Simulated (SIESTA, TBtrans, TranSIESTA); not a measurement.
# Transport through 7 atomic layers of AlP(001), P-terminated, between Pt(100) leads (relaxed at zero bias, lead layers held), part 4 of 4

Aim: how much does the transmission of 7 atomic layers of AlP(001), P-terminated, between Pt(100) leads (relaxed at zero bias, lead layers held) hang on the level of theory, and what does each level cost? The current runs along the third cell vector; the first and last atoms are layers of the leads.

SIESTA 5.4.2, TranSIESTA 5.4.2 and TBtrans 5.4.2; PBE, numerical atomic orbitals (DZP), PseudoDojo norm-conserving files converted to PSML; other levels are named step by step (the session's first sound run).

So far, conductance (G₀): step 5 (transmission at zero bias) 0.109; step 7 (case periodic cell) 0.108; step 9 (case basis SZP, periodic cell) 0.106; step 11 (LDA PseudoDojo norm-conserving, case functional LDA, periodic …) 0.118.

## (13) T(E) at 0 V

This step: PBE, numerical atomic orbitals (DZP), PseudoDojo norm-conserving files converted to PSML; Hamiltonian of the periodic cell between leads' self-energies (TBtrans 5.4.2).

Input file TBT.fdf:

```
TS.Voltage 0 eV
TBT.HS DEV.TSHS
%block TBT.k
  28 0 0 0.0
  0 28 0 0.0
  0 0 1 0.0
%endblock TBT.k
%block TBT.Contour.line
  from -0.62 eV to 0.62 eV
  delta 0.04 eV
  method mid-rule
%endblock TBT.Contour.line
TBT.T.Bulk true
TBT.DOS.Gf true
TBT.T.Eig 0
TBT.Elecs.Eta 0.0001 eV
%include DEV.fdf
```

On the command line:

```
$ OMP_NUM_THREADS=1 mpirun -n 4 tbtrans TBT.fdf > dense.tbt0.out
```

The program printed:

```text
[set-up: chosen lines alone; mixer, timer, moment and ruler lines and repeats of a warning are left out throughout]
                           *  WELCOME TO TBtrans  *
reinit: Reading from file TBT.fdf
reinit: System Label: DEV
tbt: Number of transport k-points = 394
tbt: Electronic temperature (reference)             =  300.0000 K
tbt: No applied bias
tbt:           >> Electrodes <<
tbt: >> Left
tbt:   Chemical shift                               =    0.000000 eV
tbt:   Electronic temperature                       =  300.000000 K
[...]
tbt:   Electronic temperature                       =  300.000000 K
tbt:   Electrode self-energy imaginary Eta          =  0.1000E-03 eV
ts:              >> TBtrans contour <<
 Left principal cell is perfect!
 Right principal cell is perfect!
Region (17): [A]-device
  [ 9 -- 25 ]
  [ 1 -- 8 ]
  [ 9 -- 14 ]
  [ 26 -- 33 ]
  [ 18 -- 25 ]
Region (3): [TRI] device region
tbt: [memory] sum of electrode and sparse: 13.253 MB
tbt: Estimated file size of DEV.TBT.nc: 27.415 MB
[...]
Currents (ensure entire Fermi function window):
Left -> Right, V [V] / I [A]:  0.00000     V /  0.00000     A
Left -> Right, V [V] / P [W]:  0.00000     V /  0.00000     W
```

Run time: 20 min. Hardware: 4 MPI ranks of Arm Neoverse V1, shared host; peak memory 0.24 GiB.

One spin. Table of transmission by energy, zero at the Fermi level:

energy (eV), transmission and a bar from the least value:
```
   -0.600      0.029 
   -0.560      0.029 
   -0.520      0.029 
   -0.480      0.029 
   -0.440      0.029 
   -0.400      0.031 #
   -0.360      0.032 #
   -0.320      0.034 ##
   -0.280      0.039 ###
   -0.240      0.047 #####
   -0.200      0.059 ########
   -0.160      0.076 ############
   -0.120      0.092 #################
   -0.080      0.104 ####################
   -0.040      0.105 ####################
    0.000      0.116 #######################
    0.040      0.125 #########################
    0.080      0.132 ###########################
    0.120      0.135 ############################
    0.160      0.138 #############################
    0.200      0.144 ##############################
    0.240      0.141 #############################
    0.280      0.127 ##########################
    0.320      0.117 #######################
    0.360      0.099 ##################
    0.400      0.079 #############
    0.440      0.060 ########
    0.480      0.050 ######
    0.520      0.047 #####
    0.560      0.049 #####
    0.600      0.044 ####
```

The conductance is 0.115 G0, 5.7 % over that of the case PBE, DZP. The thermopower is negative, since T(E) rises through the Fermi level. By hand: Mott's formula S = −(π²k²T/3e) d ln T/dE has the factor 7.33 µV/K × eV at 300 K; T(−0.05 eV) = 0.1046 and T(+0.05 eV) = 0.1266 give a slope of 1.91 per eV and S ≈ -14.0 µV/K, against -12.7 from the full integral. Per area that is a resistance of 0.0176 Ω µm².

## (14) Levels compared

This step: transmission of one junction over levels of basis, functional and code, with cost (SIESTA post-processed).

The levels are set side by side. They share one geometry, unless a row names other leads, so they differ by the settings that each row names.

Times from shared hosts. Ladder, by row:

```tsv
level	program	T at E_F, sum over listed spins	conductance (G0)	r.m.s. of T(E) from the first row	core-minutes, all zero-bias steps
PBE, DZP	TBtrans	0.1026	0.1092	0	113.6
periodic cell	TBtrans	0.1021	0.108	0.002249	60.05
basis SZP, periodic cell	TBtrans	0.09937	0.1061	0.005366	23.66
functional LDA, periodic cell	TBtrans	0.1139	0.1177	0.007793	58.59
periodic cell, transverse k mesh 28×28	TBtrans	0.1158	0.1154	0.007218	118.4
```

1e-10 stands for smaller values and for energies where a level's lead has no channel. Transmission against energy, zero at the Fermi level:

```tsv
energy (eV)	PBE, DZP	periodic cell	basis SZP, periodic cell	functional LDA, periodic cell	periodic cell, transverse k mesh …
-0.600	0.0316	0.0308	0.0320	0.0348	0.0286
-0.560	0.0306	0.0308	0.0308	0.0311	0.0294
-0.520	0.0314	0.0302	0.0318	0.0351	0.0289
-0.440	0.0278	0.0271	0.0279	0.0301	0.0291
-0.400	0.0284	0.0276	0.0286	0.0309	0.0307
-0.360	0.0318	0.0309	0.0311	0.0341	0.0320
-0.320	0.0354	0.0349	0.0358	0.0361	0.0345
-0.280	0.0417	0.0390	0.0419	0.0432	0.0390
-0.200	0.0570	0.0537	0.0560	0.0603	0.0594
-0.160	0.0873	0.0829	0.0875	0.0880	0.0758
-0.120	0.103	0.0979	0.0989	0.106	0.0923
-0.080	0.122	0.119	0.117	0.126	0.104
-0.040	0.0994	0.0986	0.0953	0.109	0.105
0.000	0.103	0.102	0.0994	0.114	0.116
0.040	0.116	0.114	0.117	0.122	0.125
0.080	0.133	0.132	0.126	0.142	0.132
0.120	0.138	0.136	0.125	0.144	0.135
0.160	0.143	0.143	0.137	0.155	0.138
0.200	0.145	0.145	0.135	0.160	0.144
0.280	0.133	0.133	0.121	0.147	0.127
0.320	0.128	0.129	0.115	0.145	0.117
0.360	0.0964	0.102	0.0901	0.108	0.0990
0.400	0.0657	0.0678	0.0622	0.0753	0.0786
0.440	0.0501	0.0505	0.0481	0.0572	0.0600
0.520	0.0486	0.0454	0.0427	0.0546	0.0469
0.560	0.0583	0.0615	0.0600	0.0618	0.0485
0.600	0.0454	0.0445	0.0452	0.0518	0.0439
```

## (15) Outcome

| Item | Value |
| --- | --- |
| conductance, PBE, DZP | 0.109 G₀ |
| conductance, periodic cell | 0.108 G₀ |
| conductance, basis SZP, periodic cell | 0.106 G₀ |
| conductance, functional LDA, periodic cell | 0.118 G₀ |
| conductance, periodic cell, transverse k mesh 28×28 | 0.115 G₀ |
| largest force component left on a free atom in the relaxation shown, at its settings | 0.0586 eV/Å |

The conductance is 0.109 G0 by PBE, DZP and spans 0.106 (basis SZP, periodic cell) to 0.118 G0 (functional LDA, periodic cell) over the 5 levels of the ladder counted here; side tests aren't counted. So the choice hardly matters here. In the case PBE, DZP the junction passes 2.7 % of what the lead's channels allow. Among rungs that give a conductance the cost spans 24 to 118 core-minutes on shared hosts, where costs within about 30 % count as alike and the number of cycles enters too; among the ladder's rungs the cheapest within 10 % of the conductance by PBE, DZP is basis SZP, periodic cell, a match at the Fermi level that need not hold over the whole curve. In the case PBE, DZP T(E) doesn't run one way near the Fermi level; it lies from 0.099 to 0.13 within 0.08 eV. T(E) is not on one transverse mesh throughout (14×14 and 28×28), so differences between cases hold the meshes' errors too. TranSIESTA warns that the electrodes have fewer than the 20 k-points along the current that it recommends. The first level has open boundaries; rungs on a periodic cell are best compared with each other, since against an open run the change of boundary enters too. The barrier is strained to the lead's lattice, with one termination and registry; semilocal functionals give it too small a gap. Spin-orbit coupling is left out. Of the session's 17 records, 4 are not shown: repeated electrode runs and relaxations, cycles of the same form as earlier ones, some side tests of settings, or summaries that rest on unsound runs.

[Logs are printed without paths, hosts, clocks, repeated set-up lines and the standing remarks that a program may print on its own settings, such as how far it seeks lower states.]

[Hosts, paths, dates, database ids (printed as entryN), source tags and the programs' standing remarks are cut or masked in the printed files.]

[The hand estimate by Mott's formula is printed only where it lies within 25 % of the full integral.]
